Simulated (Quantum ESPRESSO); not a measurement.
# How MgSe (F-43m) screens a charge (Quantum ESPRESSO)

Aim: the relaxed cell of MgSe (F-43m) and its electronic and static dielectric tensors, which screen a charged defect from its periodic copies.

Calculated with Quantum ESPRESSO 7.5; Quantum ESPRESSO plane-wave DFT, PBEsol, GBRV 1.5 PBEsol potentials.

The structure was built from a prototype and need not be the compound's stable phase.

## (1) The starting structure

Symmetry: F-43m, No. 216, cubic system. The conventional cell has a = 5.900 Å, b = 5.900 Å, c = 5.900 Å, α = 90.00°, β = 90.00°, γ = 90.00°. Mg has 4 Se at 2.55 Å nearest. Se has 4 Mg at 2.55 Å nearest. Farther neighbours and most contacts between anions are not listed.

## (2) Relaxing cell and atoms

Linear response needs a structure at rest, so cell and atoms are relaxed first, and a last SCF run takes the basis of the final cell.

File pw.in:

```
&CONTROL
  calculation = 'vc-relax'
  prefix = 'pwscf'
  outdir = './tmp'
  pseudo_dir = './pseudo'
  tprnfor = .true.
  tstress = .true.
  disk_io = 'low'
  nstep = 70
  forc_conv_thr = 0.00019
  etot_conv_thr = 0.0001
/
&SYSTEM
  ibrav = 0
  nat = 2
  ntyp = 2
  ecutwfc = 40
  ecutrho = 324
  nbnd = 12
  occupations = 'fixed'
/
&ELECTRONS
  conv_thr = 2d-09
  electron_maxstep = 100
  mixing_beta = 0.5
/
&IONS
  ion_dynamics = 'bfgs'
/
&CELL
  press_conv_thr = 0.3
/
ATOMIC_SPECIES
Mg    24.3050 mg_pbesol_v1.4.uspp.F.UPF
Se    78.9710 se_pbesol_v1.uspp.F.UPF
CELL_PARAMETERS angstrom
   0.0000000000    2.9500000000    2.9500000000
   2.9500000000    0.0000000000    2.9500000000
   2.9500000000    2.9500000000    0.0000000000
ATOMIC_POSITIONS angstrom
Mg     0.0000000000    0.0000000000    0.0000000000
Se     1.4750000000    1.4750000000    1.4750000000
K_POINTS automatic
8 8 8 0 0 0
```

Launch:

```console
> OMP_NUM_THREADS=1 mpirun -n 4 pw.x -nk 4 -in pw.in > pw.out
```

Log:

```text
[shortened: banners, details of potentials and solvers, and blank lines are left out]
     Message from routine setup:
     using ibrav=0 with symmetry is DISCOURAGED, use correct ibrav instead
     K-points division:     npool     =       4
     G-vector sticks info
     bravais-lattice index     =            0
     lattice parameter (alat)  =       7.8838  a.u.
     unit-cell volume          =     346.4915 (a.u.)^3
     number of atoms/cell      =            2
     number of atomic types    =            2
     number of electrons       =        16.00
     number of Kohn-Sham states=           12
     kinetic-energy cutoff     =      40.0000  Ry
     charge density cutoff     =     324.0000  Ry
     scf convergence threshold =      2.0E-09
     mixing beta               =       0.5000
     number of iterations used =            8  plain     mixing
     energy convergence thresh.=      1.0E-04
     force convergence thresh. =      1.9E-04
     press convergence thresh. =      3.0E-01
     Exchange-correlation= SLA  PW   PSX  PSC
                           (   1   4  10   8   0   0   0)
     nstep                     =           70
     crystal axes: (cart. coord. in units of alat)
               a(1) = (   0.000000   0.707107   0.707107 )
               a(2) = (   0.707107   0.000000   0.707107 )
               a(3) = (   0.707107   0.707107   0.000000 )
     PseudoPot. # 1 for Mg read from file:
     mg_pbesol_v1.4.uspp.F.UPF
     Pseudo is Ultrasoft, Zval = 10.0
[...]
PseudoPot. # 2 for Se read from file:
     se_pbesol_v1.uspp.F.UPF
     Pseudo is Ultrasoft + core correction, Zval =  6.0
[...]
atomic species   valence    mass     pseudopotential
     Mg               10.00    24.30500     Mg( 1.00)
     Se                6.00    78.97100     Se( 1.00)
     24 Sym. Ops. (no inversion) found
     site n.     atom                  positions (alat units)
         1        Mg     tau(   1) = (   0.0000000   0.0000000   0.0000000  )
         2        Se     tau(   2) = (   0.3535534   0.3535534   0.3535534  )
     number of k points=    29
                       cart. coord. in units 2pi/alat
        k(    1) = (   0.0000000   0.0000000   0.0000000), wk =   0.0039062
        k(    2) = (   0.0883883   0.0883883  -0.0883883), wk =   0.0312500
[...]
Dense  grid:    34327 G-vectors     FFT dimensions: (  45,  45,  45)
     Smooth grid:    11791 G-vectors     FFT dimensions: (  32,  32,  32)
     starting charge      15.6997, renormalised to      16.0000
     Self-consistent Calculation
     iteration #  1     ecut=    40.00 Ry     beta= 0.50
     total energy              =    -168.57551027 Ry
     estimated scf accuracy    <       0.14485507 Ry
     iteration #  2     ecut=    40.00 Ry     beta= 0.50
[...]
total energy              =    -168.59857095 Ry
     estimated scf accuracy    <       0.00000002 Ry
     iteration #  8     ecut=    40.00 Ry     beta= 0.50
[...]
k = 0.0000 0.0000 0.0000 (  1459 PWs)   bands (ev):
   -70.8981 -37.8612 -37.8612 -37.8612  -8.6311   3.0753   3.0753   3.0753
     5.6726  10.1979  10.1979  10.1979
          k = 0.0884 0.0884-0.0884 (  1456 PWs)   bands (ev):
   -70.8981 -37.8614 -37.8612 -37.8612  -8.5537   2.2683   3.0130   3.0130
     6.4356  10.0300  10.3773  10.3774
     [... the bands of further k-points are left out ...]
     highest occupied, lowest unoccupied level (ev):     3.0753    5.6726
!    total energy              =    -168.59857096 Ry
     estimated scf accuracy    <          4.1E-11 Ry
[...]
convergence has been achieved in   8 iterations
     Forces acting on atoms (cartesian axes, Ry/au):
     atom    1 type  1   force =     0.00000000    0.00000000   -0.00000000
     atom    2 type  2   force =     0.00000000    0.00000000    0.00000000
     Total force =     0.000000     Total SCF correction =     0.000000
          total   stress  (Ry/bohr**3)                   (kbar)     P=        9.33
   0.00006342  -0.00000000  -0.00000000            9.33       -0.00       -0.00
  -0.00000000   0.00006342   0.00000000           -0.00        9.33        0.00
[...]
number of scf cycles    =   1
     number of bfgs steps    =   0
     enthalpy           new  =    -168.5985709581 Ry
     new trust radius        =       0.0059022069 bohr
[...]
new unit-cell volume =    348.14214 a.u.^3 (    51.58934 Ang^3 )
[...]
CELL_PARAMETERS (angstrom)
   0.000000000   2.954676922   2.954676922
   2.954676922  -0.000000000   2.954676922
[...]
ATOMIC_POSITIONS (angstrom)
Mg               0.0000000000        0.0000000000        0.0000000000
Se               1.4773384610        1.4773384610        1.4773384610
[...]
Self-consistent Calculation
[...]
k = 0.0000 0.0000 0.0000 (  1459 PWs)   bands (ev):
[...]
k = 0.0881 0.0881-0.0881 (  1456 PWs)   bands (ev):
[...]
[... the bands of further k-points are left out ...]
     highest occupied, lowest unoccupied level (ev):     2.9928    5.5477
!    total energy              =    -168.59873113 Ry
[...]
convergence has been achieved in   5 iterations
     Forces acting on atoms (cartesian axes, Ry/au):
[...]
Total force =     0.000000     Total SCF correction =     0.000000
          total   stress  (Ry/bohr**3)                   (kbar)     P=        4.28
[...]
number of scf cycles    =   3
     number of bfgs steps    =   2
     enthalpy           old  =    -168.5986619295 Ry
     enthalpy           new  =    -168.5987311263 Ry
     CASE: enthalpy          _new < enthalpy          _old
     new trust radius        =       0.0097548395 bohr
[...]
new unit-cell volume =    352.70829 a.u.^3 (    52.26598 Ang^3 )
[...]
CELL_PARAMETERS (angstrom)
[...]
ATOMIC_POSITIONS (angstrom)
[...]
Self-consistent Calculation
[...]
k = 0.0000 0.0000 0.0000 (  1459 PWs)   bands (ev):
[...]
k = 0.0878 0.0878-0.0878 (  1456 PWs)   bands (ev):
[...]
[... the bands of further k-points are left out ...]
     highest occupied, lowest unoccupied level (ev):     2.9211    5.4390
!    total energy              =    -168.59877587 Ry
[...]
convergence has been achieved in   4 iterations
     Forces acting on atoms (cartesian axes, Ry/au):
[...]
Total force =     0.000000     Total SCF correction =     0.000000
          total   stress  (Ry/bohr**3)                   (kbar)     P=        0.03
[...]
bfgs converged in   5 scf cycles and   4 bfgs steps
[...]
End of BFGS Geometry Optimization
     Final enthalpy           =    -168.5987758651 Ry
[...]
new unit-cell volume =    353.04191 a.u.^3 (    52.31541 Ang^3 )
[...]
CELL_PARAMETERS (angstrom)
[...]
ATOMIC_POSITIONS (angstrom)
[...]
Self-consistent Calculation
[...]
End of self-consistent calculation
          k = 0.0000 0.0000 0.0000 (  1459 PWs)   bands (ev):
   -71.0994 -38.0613 -38.0613 -38.0613  -8.7243   2.9211   2.9211   2.9211
     5.4390   9.9970   9.9970   9.9970
          k = 0.0878 0.0878-0.0878 (  1480 PWs)   bands (ev):
   -71.0994 -38.0615 -38.0613 -38.0613  -8.6500   2.1254   2.8600   2.8600
     6.1971   9.8230  10.1731  10.1731
     [... the bands of further k-points are left out ...]
     highest occupied, lowest unoccupied level (ev):     2.9211    5.4390
!    total energy              =    -168.59878498 Ry
[...]
The total energy is the sum of the following terms:
     one-electron contribution =    -117.03285717 Ry
     hartree contribution      =      58.68973348 Ry
     xc contribution           =     -46.10017460 Ry
     ewald contribution        =     -64.15548670 Ry
     convergence has been achieved in   9 iterations
     Forces acting on atoms (cartesian axes, Ry/au):
     atom    1 type  1   force =     0.00000000    0.00000000    0.00000000
     atom    2 type  2   force =     0.00000000    0.00000000    0.00000000
     Total force =     0.000000     Total SCF correction =     0.000000
          total   stress  (Ry/bohr**3)                   (kbar)     P=        0.03
   0.00000017   0.00000000   0.00000000            0.03        0.00        0.00
   0.00000000   0.00000017   0.00000000            0.00        0.03        0.00
[...]
JOB DONE.
```

Wall time 30 s (4 MPI ranks of Intel Xeon Platinum 8259CL at 2.50GHz (Skylake/Cascade Lake), shared host); peak memory 0.41 GiB.

The volume goes from 51.34 to 52.32 Å³, a change of 1.9 %.

## (3) Response to a field and to displacements

After an SCF run on the relaxed cell, ph.x solves the response to a uniform field (electronic tensor, Born charges) and to each displacement at the zone centre; dynmat.x imposes the sum rule and adds the polar modes' share, which gives the static tensor.

File pw.in:

```
&CONTROL
  calculation = 'scf'
  prefix = 'pwscf'
  outdir = './tmp'
  pseudo_dir = './pseudo'
  tprnfor = .true.
  disk_io = 'low'
/
&SYSTEM
  ibrav = 0
  nat = 2
  ntyp = 2
  ecutwfc = 40
  ecutrho = 324
  nbnd = 12
  occupations = 'fixed'
/
&ELECTRONS
  conv_thr = 2d-09
  electron_maxstep = 100
  mixing_beta = 0.5
/
ATOMIC_SPECIES
Mg    24.3050 mg_pbesol_v1.4.uspp.F.UPF
Se    78.9710 se_pbesol_v1.uspp.F.UPF
CELL_PARAMETERS angstrom
   0.0000000000    2.9684738106    2.9684738106
   2.9684738106    0.0000000000    2.9684738106
   2.9684738106    2.9684738106    0.0000000000
ATOMIC_POSITIONS angstrom
Mg     0.0000000000    0.0000000000    0.0000000000
Se     1.4842369053    1.4842369053    1.4842369053
K_POINTS automatic
8 8 8 0 0 0
```

File ph.in:

```
dielectric tensors
&INPUTPH
  prefix = 'pwscf'
  outdir = './tmp'
  tr2_ph = 1d-15
  epsil = .true.
  trans = .true.
  fildyn = 'dyn'
  alpha_mix(1) = 0.5
/
0.0 0.0 0.0
```

File dynmat.in:

```
&INPUT
  fildyn = 'dyn'
  asr = 'crystal'
  lperm = .true.
/
```

Launch:

```console
> OMP_NUM_THREADS=1 mpirun -n 4 pw.x -nk 4 -in pw.in > pw.out
> OMP_NUM_THREADS=1 mpirun -n 4 ph.x -nk 4 -in ph.in > ph.out
> OMP_NUM_THREADS=1 dynmat.x -in dynmat.in > dynmat.out
```

Log:

```text
[shortened: banners, details of potentials and solvers, and blank lines are left out]
[banner, memory and clock lines left out]
     ./tmp/pwscf.save/
     IMPORTANT: XC functional enforced from input :
     Exchange-correlation= PBESOL
                           (   1   4  10   8   0   0   0)
     Any further DFT definition will be discarded
     Please, verify this is what you really want
     G-vector sticks info
     Number and degeneracy of irreps per q-point
       N         xq(1)         xq(2)         xq(3)   N irreps
       1   0.000000000   0.000000000   0.000000000       2
        3   3
     Calculation of q =    0.0000000   0.0000000   0.0000000
     dielectric tensors
     bravais-lattice index     =            0
     lattice parameter (alat)  =       7.9332  a.u.
     unit-cell volume          =     353.0419 (a.u.)^3
     number of atoms/cell      =            2
     number of atomic types    =            2
     kinetic-energy cut-off    =      40.0000  Ry
     charge density cut-off    =     324.0000  Ry
     convergence threshold     =      1.0E-15
     beta                      =       0.5000
     number of iterations used =            4
     Exchange-correlation= PBESOL
                           (   1   4  10   8   0   0   0)
     crystal axes: (cart. coord. in units of alat)
               a(1) = (  0.0000  0.7071  0.7071 )
               a(2) = (  0.7071  0.0000  0.7071 )
               a(3) = (  0.7071  0.7071  0.0000 )
     Atoms inside the unit cell:
     site n.  atom      mass           positions (alat units)
        1  Mg     24.3050   tau(    1) = (    0.00000    0.00000    0.00000  )
        2  Se     78.9710   tau(    2) = (    0.35355    0.35355    0.35355  )
     Computing dynamical matrix for
                    q = (   0.0000000   0.0000000   0.0000000 )
     25 Sym.Ops. (with q -> -q+G )
     G cutoff =  516.5108  (  34717 G-vectors)     FFT grid: ( 45, 45, 45)
     G cutoff =  255.0671  (  12039 G-vectors)  smooth grid: ( 32, 32, 32)
     number of k points=    29
                       cart. coord. in units 2pi/alat
        k(    1) = (   0.0000000   0.0000000   0.0000000), wk =   0.0039062
        k(    2) = (   0.0883883   0.0883883  -0.0883883), wk =   0.0312500
[...]
PseudoPot. # 1 for Mg read from file:
     mg_pbesol_v1.4.uspp.F.UPF
     Pseudo is Ultrasoft, Zval = 10.0
[...]
PseudoPot. # 2 for Se read from file:
     se_pbesol_v1.uspp.F.UPF
     Pseudo is Ultrasoft + core correction, Zval =  6.0
[...]
Mode symmetry, T_d (-43m)  point group:
     Electric field:
     Dielectric constant
     Born effective charges as d Force / d E
     Atomic displacements:
     There are    2 irreducible representations
     Representation     1      3 modes -  To be done
     Representation     2      3 modes -  To be done
     Alpha used in Ewald sum =   2.8000
     Electric Fields Calculation
      thresh= 1.000E-02 alpha_mix =  0.500 |ddv_scf|^2 =  1.830E-07
      thresh= 4.278E-05 alpha_mix =  0.500 |ddv_scf|^2 =  5.838E-09
      thresh= 7.640E-06 alpha_mix =  0.500 |ddv_scf|^2 =  9.481E-10
      thresh= 3.079E-06 alpha_mix =  0.500 |ddv_scf|^2 =  5.307E-12
      thresh= 2.304E-07 alpha_mix =  0.500 |ddv_scf|^2 =  1.939E-14
      thresh= 1.392E-08 alpha_mix =  0.500 |ddv_scf|^2 =  2.291E-15
      thresh= 4.786E-09 alpha_mix =  0.500 |ddv_scf|^2 =  3.418E-17
     End of electric fields calculation
          Dielectric constant in cartesian axis
          (       4.809159445       0.000000000      -0.000000000 )
          (      -0.000000000       4.809159445       0.000000000 )
          (      -0.000000000       0.000000000       4.809159445 )
          Effective charges (d Force / dE) in cartesian axis without acoustic sum rule applied (asr)
           atom    1  Mg    Mean Z*:        1.89168
      Ex  (        1.89168       -0.00000        0.00000 )
      Ey  (       -0.00000        1.89168       -0.00000 )
      Ez  (       -0.00000       -0.00000        1.89168 )
           atom    2  Se    Mean Z*:       -1.89882
      Ex  (       -1.89882       -0.00000        0.00000 )
      Ey  (       -0.00000       -1.89882        0.00000 )
      Ez  (        0.00000        0.00000       -1.89882 )
          Effective charges Sum: Mean:       -0.00714
             -0.00714       -0.00000        0.00000
             -0.00000       -0.00714       -0.00000
[...]
Effective charges (d Force / dE) in cartesian axis with asr applied:
           atom    1  Mg    Mean Z*:        1.89525
      E*x (        1.89525       -0.00000       -0.00000 )
      E*y (       -0.00000        1.89525       -0.00000 )
      E*z (       -0.00000       -0.00000        1.89525 )
           atom    2  Se    Mean Z*:       -1.89525
      E*x (       -1.89525        0.00000        0.00000 )
      E*y (        0.00000       -1.89525        0.00000 )
      E*z (        0.00000        0.00000       -1.89525 )
     Representation #   1 modes #   1   2   3
     Self-consistent Calculation
[...]
Self-consistent Calculation
      thresh= 1.000E-02 alpha_mix =  0.500 |ddv_scf|^2 =  1.239E-06
      thresh= 1.113E-04 alpha_mix =  0.500 |ddv_scf|^2 =  1.171E-07
      thresh= 3.422E-05 alpha_mix =  0.500 |ddv_scf|^2 =  1.207E-09
      thresh= 3.474E-06 alpha_mix =  0.500 |ddv_scf|^2 =  8.675E-11
      thresh= 9.314E-07 alpha_mix =  0.500 |ddv_scf|^2 =  3.103E-12
      thresh= 1.762E-07 alpha_mix =  0.500 |ddv_scf|^2 =  1.862E-14
      thresh= 1.364E-08 alpha_mix =  0.500 |ddv_scf|^2 =  3.194E-15
      thresh= 5.652E-09 alpha_mix =  0.500 |ddv_scf|^2 =  1.650E-17
     End of self-consistent calculation
     Convergence has been achieved
     Number of q in the star =    1
     List of q in the star:
          1   0.000000000   0.000000000   0.000000000
          Dielectric constant in cartesian axis
          (       4.809159445       0.000000000      -0.000000000 )
          (      -0.000000000       4.809159445       0.000000000 )
          (      -0.000000000       0.000000000       4.809159445 )
          Effective charges (d Force / dE) in cartesian axis without acoustic sum rule applied (asr)
           atom    1  Mg    Mean Z*:        1.89168
      Ex  (        1.89168       -0.00000        0.00000 )
      Ey  (       -0.00000        1.89168       -0.00000 )
      Ez  (       -0.00000       -0.00000        1.89168 )
           atom    2  Se    Mean Z*:       -1.89882
      Ex  (       -1.89882       -0.00000        0.00000 )
      Ey  (       -0.00000       -1.89882        0.00000 )
      Ez  (        0.00000        0.00000       -1.89882 )
          Effective charges Sum: Mean:       -0.00714
             -0.00714       -0.00000        0.00000
             -0.00000       -0.00714       -0.00000
[...]
Effective charges (d Force / dE) in cartesian axis with asr applied:
           atom    1  Mg    Mean Z*:        1.89525
      E*x (        1.89525       -0.00000       -0.00000 )
      E*y (       -0.00000        1.89525       -0.00000 )
      E*z (       -0.00000       -0.00000        1.89525 )
           atom    2  Se    Mean Z*:       -1.89525
      E*x (       -1.89525        0.00000        0.00000 )
      E*y (        0.00000       -1.89525        0.00000 )
      E*z (        0.00000        0.00000       -1.89525 )
     Diagonalizing the dynamical matrix
     q = (    0.000000000   0.000000000   0.000000000 )
 **************************************************************************
     freq (    1) =      -0.377201 [THz] =     -12.582073 [cm-1]
     freq (    2) =      -0.377201 [THz] =     -12.582073 [cm-1]
     freq (    3) =      -0.377201 [THz] =     -12.582073 [cm-1]
     freq (    4) =       8.072385 [THz] =     269.265767 [cm-1]
     freq (    5) =       8.072385 [THz] =     269.265767 [cm-1]
     freq (    6) =       8.072385 [THz] =     269.265767 [cm-1]
 **************************************************************************
     Mode symmetry, T_d (-43m)  point group:
     freq (   1-   3) =        -12.6  [cm-1]   --> T_2  G_15 P_4   I+R
     freq (   4-   6) =        269.3  [cm-1]   --> T_2  G_15 P_4   I+R
     INITIALIZATION:
     DIELECTRIC CONSTANT AND EFFECTIVE CHARGES:
     DYNAMICAL MATRIX:
      Additional routines
```

Wall time 1.9 min (4 MPI ranks); peak memory 0.49 GiB; 7.7 min of CPU time.

dynmat.x ends with

```
# mode   [cm-1]    [THz]      IR
    1     -0.00   -0.0000    0.0000
    2     -0.00   -0.0000    0.0000
    3     -0.00   -0.0000    0.0000
    4    269.78    8.0879    4.4590
    5    269.78    8.0879    4.4590
    6    269.78    8.0879    4.4590

Electronic dielectric permittivity tensor (relative, adimensional)
         4.809159   -0.000000   -0.000000
         0.000000    4.809159    0.000000
        -0.000000    0.000000    4.809159

 ... with zone-center polar mode contributions
         7.306821    0.000000    0.000000
         0.000000    7.306821    0.000000
         0.000000    0.000000    7.306821
```

Electronic dielectric tensor:

```
4.81 0.00 0.00
0.00 4.81 0.00
0.00 0.00 4.81
```

Static dielectric tensor:

```
7.31 0.00 0.00
0.00 7.31 0.00
0.00 0.00 7.31
```

Optical modes at the zone centre without the long-range field (cm⁻¹): 270, 270, 270.

## (4) Results

| Property | Result |
| --- | --- |
| electronic dielectric constant, mean | 4.81 |
| static dielectric constant, mean | 7.31 |
| lowest optical mode | 270 cm⁻¹ |
| highest optical mode without the long-range field | 270 cm⁻¹ |

What this shows: The electrons alone screen by 4.81 on average and the ions raise this to 7.31, so the ions give 34 % of the static constant. All optical modes are real, so the cell is stable against zone-centre distortions; other wavevectors weren't tested. Before the sum rule the lowest modes stood at -13 cm⁻¹, a measure of the numerical error of soft modes. A semilocal functional tends to give too large an electronic constant, the mesh wasn't converged for it, and all is harmonic and at 0 K.

[Logs are printed without paths, hosts, clocks, repeated set-up lines and the standing remarks that a program may print on its own settings, such as how far it seeks lower states.]

[Hosts, paths, dates, database ids (printed as entryN), source tags and the programs' standing remarks are cut or masked in the printed files.]
